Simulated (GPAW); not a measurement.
# Calculated records

```xyz
3
Lattice="3.929 0.000 0.000 -1.965 3.403 0.000 0.000 0.000 18.941" Properties=species:S:1:pos:R:3 subject="Work function of 1T-GeCl2 monolayer at several levels" method="GPAW, PAW setups; slab in vacuum (and 2 further levels or steps)" program="GPAW 26.7.0" settings_of_one_run="mode pw, cutoff 400 eV, PBE, k mesh (12, 12), fermi-dirac smearing, smearing width 0.05 eV, nbands 200, dipole on, probe 5.8 Å, vac 8 Å" cost="9 runs, 12 min in all on 1 thread of Intel Xeon Platinum 8375C at 2.90GHz (Ice Lake), shared host (the runs of this entry)" notes="Work functions of a gapped slab move with the place of the Fermi level in the gap; over the runs without a planted fault the highest filled level on the mesh lies 6.76 (lcao) to 7.54 eV (vdW-DF2) under the upper vacuum level. The layer’s cell and atoms come from the relaxation; spin-orbit coupling and temperature are left out." work_function_upper_and_lower_face_fermi_level_placed_in_the_gap_by_the_smearing="5.369 and 5.363 eV" ionisation_energy_from_the_upper_face_highest_filled_level_on_the_mesh="7.03 eV" electron_affinity_from_the_upper_face_lowest_empty_kohn_sham_level_on_the_mesh="4.41 eV" dipole_along_the_normal="1.8e-4 e Å, near the numerical noise"
Cl    1.965    1.134    8.000
Ge    0.000    0.000    9.471
Cl    0.000    2.269   10.941
```

[Logs are printed without paths, hosts, clocks, repeated set-up lines and the standing remarks that a program may print on its own settings, such as how far it seeks lower states.]

[Hosts, paths, dates, database ids (printed as entryN), source tags and the programs' standing remarks are cut or masked in the printed files.]
